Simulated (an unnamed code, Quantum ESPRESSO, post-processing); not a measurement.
# Ti2CS2 MXene, 1 layer: response to a perpendicular field, part 5 of 6

How does Ti2CS2 MXene, 1 layer respond to a gate-like field without added charge?

Quantum ESPRESSO 7.5; plane-wave DFT, RPBE, GBRV ultrasoft pseudopotentials made under PBE; geometry and cross-check by the unnamed code with PAW datasets.

So far. Step 10 (Bands along a path: field 0.2 V/Å): By band count these two levels touch or overlap: there is no gap, and they are no band edges. Step 10 (Bands along a path: field 0.2 V/Å): Upper empty bands that drop with the field can be states of the vacuum, held by the sawtooth; they depend on the cell's width.

## Step 11: SCF with pw.x: field -0.2 V/Å

f3.in

```
&control
  prefix = 'f3'
  outdir = './out'
  pseudo_dir = './pseudo'
  calculation = 'scf'
  tprnfor = .true.
  tefield = .true.
  dipfield = .true.
/
&system
  ibrav = 0
  nat = 5
  ntyp = 3
  ecutwfc = 40
  ecutrho = 200
  input_dft = 'rpbe'
  occupations = 'smearing'
  smearing = 'fd'
  degauss = 0.004
  edir = 3
  emaxpos = 0.97
  eopreg = 0.04
  eamp = -0.00388938
/
&electrons
  conv_thr = 1e-09
  mixing_beta = 0.4
  electron_maxstep = 120
  mixing_mode = 'plain'
  startingpot = 'file'
/
ATOMIC_SPECIES
  S   32.0600  s_pbe_v1.4.uspp.F.UPF
  Ti  47.8670  ti_pbe_v1.4.uspp.F.UPF
  C   12.0110  c_pbe_v1.2.uspp.F.UPF
CELL_PARAMETERS angstrom
  3.19744416260169 0.00000000000000 -0.00000000000000
  -1.59872208130084 2.76906787199532 -0.00000000000000
  -0.00000000000000 -0.00000000000000 22.90849201660000
ATOMIC_POSITIONS crystal
  S   0.333333333333 0.666666666667 0.379582539892
  Ti  0.666666666667 0.333333333333 0.446924503533
  C   -0.000000000000 -0.000000000000 0.500000010661
  Ti  0.333333333333 0.666666666667 0.553075504251
  S   0.666666666667 0.333333333333 0.620417441663
K_POINTS automatic
  12 12 1 0 0 0
```

Launch:

```bash
$ cp -r out/f0.save out/f3.save
$ OMP_NUM_THREADS=1 mpirun -n 4 pw.x -nk 4 -in f3.in > f3.out
```

What it wrote:

```text
[banner, memory and clock lines left out]
Program PWSCF v.7.5 starts
[...]
number of electrons       =        40.00
     number of Kohn-Sham states=           24
     kinetic-energy cutoff     =      40.0000  Ry
     charge density cutoff     =     200.0000  Ry
[...]
number of k points=    74  Fermi-Dirac smearing, width (Ry)=  0.0040
[...]
Dense  grid:    65397 G-vectors     FFT dimensions: (  27,  27, 200)
[...]
The initial density is read from file :
[...]
negative rho (up, down):  6.032E-03 0.000E+00
[...]
Starting wfcs are   32 randomized atomic wfcs
[...]
negative rho (up, down):  6.004E-03 0.000E+00
[...]
estimated scf accuracy    <       0.20416417 Ry
[...]
negative rho (up, down):  5.906E-03 0.000E+00
[...]
estimated scf accuracy    <      52.40599450 Ry
[...]
negative rho (up, down):  5.888E-03 0.000E+00
[...]
estimated scf accuracy    <       0.17204317 Ry
[...]
negative rho (up, down):  5.885E-03 0.000E+00
[...]
estimated scf accuracy    <       0.03671277 Ry
[...]
negative rho (up, down):  5.912E-03 0.000E+00
[...]
estimated scf accuracy    <       0.02311003 Ry
[...]
negative rho (up, down):  5.931E-03 0.000E+00
[...]
estimated scf accuracy    <       0.01087146 Ry
[...]
negative rho (up, down):  5.946E-03 0.000E+00
[...]
estimated scf accuracy    <       0.00537807 Ry
[...]
negative rho (up, down):  5.954E-03 0.000E+00
[...]
estimated scf accuracy    <       0.00394528 Ry
[...]
negative rho (up, down):  5.965E-03 0.000E+00
[...]
estimated scf accuracy    <       0.00390045 Ry
[...]
negative rho (up, down):  5.995E-03 0.000E+00
[...]
estimated scf accuracy    <       0.00314989 Ry
[...]
negative rho (up, down):  6.008E-03 0.000E+00
[...]
estimated scf accuracy    <       0.00144942 Ry
[...]
negative rho (up, down):  6.010E-03 0.000E+00
[...]
estimated scf accuracy    <       0.00100128 Ry
[...]
negative rho (up, down):  6.010E-03 0.000E+00
[...]
estimated scf accuracy    <       0.00064655 Ry
[...]
negative rho (up, down):  6.014E-03 0.000E+00
[...]
estimated scf accuracy    <       0.00093178 Ry
[...]
negative rho (up, down):  6.018E-03 0.000E+00
[...]
estimated scf accuracy    <       0.00061881 Ry
[...]
negative rho (up, down):  6.026E-03 0.000E+00
[...]
estimated scf accuracy    <       0.00034496 Ry
[...]
negative rho (up, down):  6.025E-03 0.000E+00
[...]
estimated scf accuracy    <       0.00015237 Ry
[...]
negative rho (up, down):  6.026E-03 0.000E+00
[...]
estimated scf accuracy    <       0.00002088 Ry
[...]
negative rho (up, down):  6.027E-03 0.000E+00
[...]
estimated scf accuracy    <       0.00001562 Ry
[...]
negative rho (up, down):  6.030E-03 0.000E+00
[...]
estimated scf accuracy    <       0.00000529 Ry
[...]
negative rho (up, down):  6.030E-03 0.000E+00
[...]
estimated scf accuracy    <       0.00000311 Ry
[...]
negative rho (up, down):  6.030E-03 0.000E+00
[...]
estimated scf accuracy    <       0.00000342 Ry
[...]
negative rho (up, down):  6.030E-03 0.000E+00
[...]
estimated scf accuracy    <       0.00000090 Ry
[...]
negative rho (up, down):  6.030E-03 0.000E+00
[...]
estimated scf accuracy    <       0.00000003 Ry
[...]
negative rho (up, down):  6.030E-03 0.000E+00
[...]
estimated scf accuracy    <       0.00000012 Ry
[...]
negative rho (up, down):  6.030E-03 0.000E+00
[...]
estimated scf accuracy    <       0.00000007 Ry
[...]
negative rho (up, down):  6.030E-03 0.000E+00
[...]
estimated scf accuracy    <          1.1E-09 Ry
[...]
negative rho (up, down):  6.030E-03 0.000E+00
[...]
estimated scf accuracy    <          2.9E-09 Ry
[...]
negative rho (up, down):  6.030E-03 0.000E+00
[...]
Computed dipole along edir(3) :
        Dipole               -0.1384 Ry au,         -0.3518 Debye
        Dipole field         -0.0013 Ry au,
        E field amplitude [Ha a.u.]: -3.8894E-03
        Potential amp.       -0.2177 Ry
        Total length         41.5591 bohr
[...]
the Fermi energy is    -0.2020 ev
!    total energy              =    -298.72182838 Ry
     estimated scf accuracy    <          5.5E-10 Ry
     smearing contrib. (-TS)   =      -0.00054443 Ry
     internal energy E=F+TS    =    -298.72128395 Ry
[...]
one-electron contribution =   -2469.77912710 Ry
     hartree contribution      =    1235.61677393 Ry
     xc contribution           =     -56.78708883 Ry
     ewald contribution        =     992.22905886 Ry
     electric field correction =      -0.00090080 Ry
     convergence has been achieved in  29 iterations
     negative rho (up, down):  6.030E-03 0.000E+00
[...]
Total force =     0.009050     Total SCF correction =     0.000063
[...]
```

Numbers from this step:

* Fermi energy: -0.202 eV
* dipole along the normal: -0.07324 e·Å
* valence top, on the run's zero: 0.6765 eV
* conduction bottom, on the run's zero: -0.5777 eV

By band count these two levels touch or overlap: there is no gap, and they are no band edges.

The dipole goes from -0.0000 to -0.0732 e Å, 0.3662 e Å per V/Å.

## Step 12: Potential by pp.x

f3.pot.in

```
&inputpp
  prefix = 'f3'
  outdir = './out'
  filplot = 'f3.pot.dat'
  plot_num = 11
/
```

Launch:

```bash
$ OMP_NUM_THREADS=1 mpirun -n 4 pp.x -in f3.pot.in > f3.pot.out
```

Read from the output:

| Property | Result |
| --- | --- |
| slope of the potential above | -0.2000 eV/Å |
| upper vacuum line continued to the top atoms, over the Fermi level | 6.282 eV |
| slope of the potential below | -0.2000 eV/Å |
| lower vacuum line continued to the bottom atoms, over the Fermi level | 5.889 eV |

The slope in the vacuum is -0.200 eV/Å for an applied -0.20 V/Å, as it should be.

Each curve counts from the Fermi level of its own run.

The potential energy (potential at 0 V/Å) oscillates, so the rows of the table below give means over windows of 1.6 Å about each position, cut where the curve ends. Its maxima inside the range that stand out by 2 % of the span (Å: eV): 9.4: -4.50, 11.0: -6.02, 11.9: -6.02, 13.5: -4.50. Its minima: 8.7: -12.7, 10.2: -16.1, 11.5: -8.34, 12.7: -16.1, 14.2: -12.7.

The runs together. The potential energy by z; means over each step:

```tsv
z (Å)	potential at 0 V/Å (eV)	potential at 0.1 V/Å (eV)	potential at 0.2 V/Å (eV)	potential at -0.2 V/Å (eV)
0.80	6.08	5.42	4.76	7.41
2.40	6.08	5.55	5.02	7.15
4.00	6.08	5.71	5.34	6.83
5.60	6.08	5.87	5.65	6.50
7.20	5.00	4.93	4.86	5.13
8.80	-7.60	-7.61	-7.62	-7.59
10.40	-10.8	-10.8	-10.8	-10.8
12.00	-9.85	-9.85	-9.85	-9.86
13.60	-9.39	-9.39	-9.38	-9.40
15.20	1.45	1.48	1.52	1.38
16.80	6.05	6.21	6.37	5.73
18.40	6.08	6.40	6.73	5.44
20.00	6.08	6.56	7.05	5.12
21.60	6.08	6.71	7.33	4.84
```

## Step 13: Bands along a path: field -0.2 V/Å

f3.bands.in

```
&control
  prefix = 'f3.bands'
  outdir = './out'
  pseudo_dir = './pseudo'
  calculation = 'bands'
  tefield = .true.
  dipfield = .true.
/
&system
  ibrav = 0
  nat = 5
  ntyp = 3
  ecutwfc = 40
  ecutrho = 200
  input_dft = 'rpbe'
  occupations = 'smearing'
  smearing = 'fd'
  degauss = 0.004
  edir = 3
  emaxpos = 0.97
  eopreg = 0.04
  eamp = -0.00388938
  nbnd = 26
/
&electrons
  conv_thr = 1e-07
  mixing_beta = 0.4
  electron_maxstep = 120
  mixing_mode = 'local-TF'
/
ATOMIC_SPECIES
  S   32.0600  s_pbe_v1.4.uspp.F.UPF
  Ti  47.8670  ti_pbe_v1.4.uspp.F.UPF
  C   12.0110  c_pbe_v1.2.uspp.F.UPF
CELL_PARAMETERS angstrom
  3.19744416260169 0.00000000000000 -0.00000000000000
  -1.59872208130084 2.76906787199532 -0.00000000000000
  -0.00000000000000 -0.00000000000000 22.90849201660000
ATOMIC_POSITIONS crystal
  S   0.333333333333 0.666666666667 0.379582539892
  Ti  0.666666666667 0.333333333333 0.446924503533
  C   -0.000000000000 -0.000000000000 0.500000010661
  Ti  0.333333333333 0.666666666667 0.553075504251
  S   0.666666666667 0.333333333333 0.620417441663
K_POINTS crystal_b
4
  0.0000000000 0.0000000000 0.0000000000 14
  0.5000000000 0.0000000000 0.0000000000 14
  0.3333333333 0.3333333333 0.0000000000 14
  0.0000000000 0.0000000000 0.0000000000 1
```

Launch:

```bash
$ cp -r out/f3.save out/f3.bands.save
$ cp out/f3.xml out/f3.bands.xml
$ OMP_NUM_THREADS=1 mpirun -n 4 pw.x -nk 4 -in f3.bands.in > f3.bands.out
```

What it wrote:

```text
[banner, memory and clock lines left out]
Program PWSCF v.7.5 starts
[citation notice left out]

[...]
bravais-lattice index     =            0
     lattice parameter (alat)  =       6.0423  a.u.
     unit-cell volume          =    1368.7675 (a.u.)^3
     number of atoms/cell      =            5
     number of atomic types    =            3
     number of electrons       =        40.00
     number of Kohn-Sham states=           26
     kinetic-energy cutoff     =      40.0000  Ry
     charge density cutoff     =     200.0000  Ry
     Exchange-correlation= RPBE
                           (   1   4  44   4   0   0   0)

[...]
PseudoPot. # 1 for S  read from file:
     ./pseudo/s_pbe_v1.4.uspp.F.UPF
     Pseudo is Ultrasoft + core correction, Zval =  6.0
     Generated by new atomic code, or converted to UPF format
     Using radial grid of  907 points,  6 beta functions with:
                l(1) =   0
                l(2) =   0
                l(3) =   1
                l(4) =   1
                l(5) =   2
                l(6) =   2
     Q(r) pseudized with  8 coefficients,  rinner =    1.300   1.300   1.300
                                                       1.300   1.300

     PseudoPot. # 2 for Ti read from file:
     ./pseudo/ti_pbe_v1.4.uspp.F.UPF
     Pseudo is Ultrasoft + core correction, Zval = 12.0
     Generated by new atomic code, or converted to UPF format
     Using radial grid of  851 points,  6 beta functions with:
                l(1) =   0
                l(2) =   0
                l(3) =   1
                l(4) =   1
                l(5) =   2
                l(6) =   2
     Q(r) pseudized with  6 coefficients,  rinner =    1.000   1.000   1.000
                                                       1.000   1.000

     PseudoPot. # 3 for C  read from file:
     ./pseudo/c_pbe_v1.2.uspp.F.UPF
     Pseudo is Ultrasoft + core correction, Zval =  4.0
     Generated by new atomic code, or converted to UPF format
     Using radial grid of  721 points,  4 beta functions with:
                l(1) =   0
                l(2) =   0
                l(3) =   1
                l(4) =   1
     Q(r) pseudized with  8 coefficients,  rinner =    1.100   1.100   1.100

     atomic species   valence    mass     pseudopotential
     S                 6.00    32.06000     S ( 1.00)
     Ti               12.00    47.86700     Ti( 1.00)
     C                 4.00    12.01100     C ( 1.00)

     No symmetry found

[...]
number of k points=    43  Fermi-Dirac smearing, width (Ry)=  0.0040
[...]
Dense  grid:    65397 G-vectors     FFT dimensions: (  27,  27, 200)

     Smooth grid:    46531 G-vectors     FFT dimensions: (  25,  25, 180)

     Check: negative core charge=   -0.000002

     The potential is recalculated from file :
     ./out/f3.bands.save/charge-density

     negative rho (up, down):  6.030E-03 0.000E+00

     Adding external electric field

     Computed dipole along edir(3) :
        Dipole               -0.1384 Ry au,         -0.3518 Debye
        Dipole field         -0.0013 Ry au,

        E field amplitude [Ha a.u.]: -3.8894E-03
        Potential amp.       -0.2177 Ry
        Total length         41.5591 bohr

     Starting wfcs are   32 randomized atomic wfcs

     Band Structure Calculation
     Davidson diagonalization with overlap

     ethr =  2.50E-10,  avg # of iterations = 52.1

     End of band structure calculation

          k = 0.0000 0.0000 0.0000 (  5751 PWs)   bands (ev):

   -57.0608 -57.0229 -33.4021 -33.1870 -33.1870 -33.1771 -33.1548 -33.1548
   -13.4219 -13.1688 -10.5775  -5.1436  -2.9968  -2.6606  -2.6606  -0.9635
    -0.9635  -0.8891   0.6768   0.6768   0.9060   0.9397   0.9397   1.8629
     1.8629   2.8171

          k = 0.0357 0.0206 0.0000 (  5773 PWs)   bands (ev):

   -57.0603 -57.0226 -33.4011 -33.1937 -33.1880 -33.1736 -33.1575 -33.1552
   -13.4041 -13.1542 -10.5699  -5.1204  -3.0847  -2.6531  -2.5785  -1.1822
    -0.9663  -0.7347   0.4597   0.5125   0.8244   1.0810   1.1459   1.8668
     1.8855   2.8529

[...]
```

Read from the output:

```
valence top, on the run's zero       : 0.6768 eV
conduction bottom, on the run's zero : -0.5775 eV
```

Band numbers count within the set of bands kept for display. Electronic bands along the path, in eV, zero at the Fermi level; # counts the bands kept:

```tsv
point	#6	#7	#8	#9	#10	#11	#12	#13
Γ	-0.76	-0.69	0.88	0.88	1.11	1.14	1.14	2.06
halfway	-1.82	-1.05	-0.80	-0.36	0.22	1.82	1.99	2.49
M	-2.48	-1.33	-1.30	-0.42	-0.38	2.07	2.54	2.79
halfway	-2.54	-2.02	-1.93	-1.56	0.87	2.41	2.42	2.77
K	-2.74	-2.12	-2.11	-2.06	1.95	2.13	2.13	2.83
halfway	-1.85	-1.54	-1.23	-0.98	1.15	1.18	2.34	2.78
Γ	-0.76	-0.69	0.88	0.88	1.11	1.14	1.14	2.06
```

By band count these two levels touch or overlap: there is no gap, and they are no band edges.

Upper empty bands that drop with the field can be states of the vacuum, held by the sawtooth; they depend on the cell's width.

## Step 14: Valence density

plot_num = 0 writes the valence density.

f0.rho.in

```
&inputpp
  prefix = 'f0'
  outdir = './out'
  filplot = 'f0.rho.dat'
  plot_num = 0
/
```

Launch:

```bash
$ OMP_NUM_THREADS=1 mpirun -n 4 pp.x -in f0.rho.in > f0.rho.out
```

What it wrote:

```text
[banner, memory and clock lines left out]
Program POST-PROC v.7.5 starts

          URL

     ./out/f0.save/

     IMPORTANT: XC functional enforced from input :
     Exchange-correlation= RPBE
                           (   1   4  44   4   0   0   0)
     Any further DFT definition will be discarded
     Please, verify this is what you really want

     Check: negative core charge=   -0.000002

     negative rho (up, down):  6.032E-03 0.000E+00

     Adding external electric field

     Computed dipole along edir(3) :
        Dipole               -0.0000 Ry au,         -0.0000 Debye
        Dipole field         -0.0000 Ry au,

        Potential amp.        0.0000 Ry
        Total length         41.5591 bohr

     Calling punch_plot, plot_num =   0
     Writing data to file  f0.rho.dat
     Message from routine chdens:
     namelist plot not found or invalid, exiting

Note: The following floating-point exceptions are signalling: IEEE_UNDERFLOW_FLAG
Note: The following floating-point exceptions are signalling: IEEE_UNDERFLOW_FLAG
Note: The following floating-point exceptions are signalling: IEEE_UNDERFLOW_FLAG
Note: The following floating-point exceptions are signalling: IEEE_UNDERFLOW_FLAG
```

Numbers from this step:

```
electrons by integration : 40.00 e
```

Mean over planes. Table of valence density, planar mean by z:

```tsv
z (Å)	valence density, planar mean (e/Å³)
5	2.5e-5
6	5.4e-4
7	0.0126
8	0.253
9	0.458
10	1.13
11	0.485
12	0.520
13	0.999
14	0.455
15	0.205
16	0.00948
17	4.1e-4
18	2.1e-5
```

Valence density in the ca plane at fractional y = 0.333, with atoms of Ti and S within 0.2 Å of it. It is the smooth field of the valence electrons, not physical close to the nuclei.

Ten steps, logarithmic in the rise over the least value, from '0' (0.0 e/Å³) to '9' (7.1 e/Å³), each cell a mean:
```
00000000000001123335664332223455542100000000
00000000000000112258997322223555554200000000
00000000000000112269998322224555554200000000
00000000000000122358996322223555554100000000
00000000000001233334554333233455542100000000
00000000000001244433233444333333321000000000
00000000000001344433233444443222210000000000
00000000000001234433333443333333321000000000
```
Columns run along c (16.0 Å, from fractional 0.12 to 0.82 of the cell), rows up along a (3.2 Å). Atoms in or near the plane, at fractional coordinates: Ti at (0.45, 0.67), S at (0.62, 0.67).

The density integrates to 40.000 electrons, as the 40 of the input ask.

## Step 15: Valence density

f2.rho.in

```
&inputpp
  prefix = 'f2'
  outdir = './out'
  filplot = 'f2.rho.dat'
  plot_num = 0
/
```

Launch:

```bash
$ OMP_NUM_THREADS=1 mpirun -n 4 pp.x -in f2.rho.in > f2.rho.out
```

## Step 16: Charge moved by a field of 0.2 V/Å

Numbers from this step:

| Item | Value |
| --- | --- |
| largest charge moved across a plane | 0.001132 e/Å² |
| dipole step | -1.497 eV |

The planar mean oscillates, so the rows of the table below give means over windows of 1 Å about each position, cut where the curve ends. Its maxima inside the range that stand out by 2 % of the span (Å: e/Å³): 7.8: 7.7e-4, 10.2: 4.1e-5, 10.8: 6.6e-5, 12.5: 2.0e-5, 13.1: 1.8e-4. Its minima: 9.9: -1.8e-4, 10.4: -2.1e-5, 12.1: -6.8e-5, 12.7: -3.8e-5, 15.1: -7.8e-4.

Table of planar mean by z; means over each step:

```tsv
z (Å)	planar mean (e/Å³)
3	7.8e-8
4	7.0e-7
5	6.5e-6
6	5.6e-5
7	3.5e-4
8	5.7e-4
9	1.4e-4
10	-7.1e-5
11	2.4e-5
12	-2.5e-5
13	6.9e-5
14	-1.6e-4
15	-6.2e-4
16	-3.0e-4
17	-4.2e-5
18	-4.3e-6
19	-4.0e-7
20	-3.6e-8
```

Running integral, electrons below z against z:

z (Å), running integral, electrons below z (e/Å²) and a bar:
```
        3    0.00000 
        4    0.00000 
        5    0.00000 
        6    0.00002 #
        7    0.00019 #####
        8    0.00082 #######################
        9    0.00109 ##############################
       10    0.00106 #############################
       11    0.00108 ##############################
       12    0.00107 ##############################
       13    0.00109 ##############################
       14    0.00105 #############################
       15    0.00066 ##################
       16    0.00012 ###
       17    0.00001 
       18    0.00000 
       19    0.00000
```

## Step 17: Polarisability from the dipole between 0 and 0.1 V/A

Read from the output:

| Property | Result |
| --- | --- |
| change of slope in the vacuum | 0.10000 eV/Å |
| polarisability a cell | 5.279 Å³ |
| sheet polarisability 4πα/A | 7.493 Å |

Table of change of the potential energy, second field less first by z:

```tsv
z (Å)	change of the potential energy, second field less first (eV)
0	-0.384
1	-0.670
2	-0.570
3	-0.470
4	-0.370
5	-0.270
6	-0.171
7	-0.0770
8	-0.0162
9	-0.00391
10	-0.00433
11	-7.8e-4
12	9.6e-4
13	0.00478
14	0.00491
15	0.0202
16	0.0865
17	0.181
18	0.281
19	0.381
20	0.481
21	0.581
22	0.681
```

## Step 18: Dipole against field

Dipole along the normal, dipole moment against applied field:

```tsv
applied field (V/Å)	dipole along the normal, dipole moment (e·Å)
-0.200	-0.0732
0.000	0
0.100	0.0367
0.200	0.0732
```

(Continued in part 6 of 6.)

[Logs are printed without paths, hosts, clocks, repeated set-up lines and the standing remarks that a program may print on its own settings, such as how far it seeks lower states.]

[Hosts, paths, dates, database ids (printed as entryN), source tags and the programs' standing remarks are cut or masked in the printed files.]

[Maps of the electrostatic potential energy from the unnamed code leave out the sawtooth potential of an applied field or a dipole correction, so their vacuum need not be flat; planar profiles and work functions include it.]
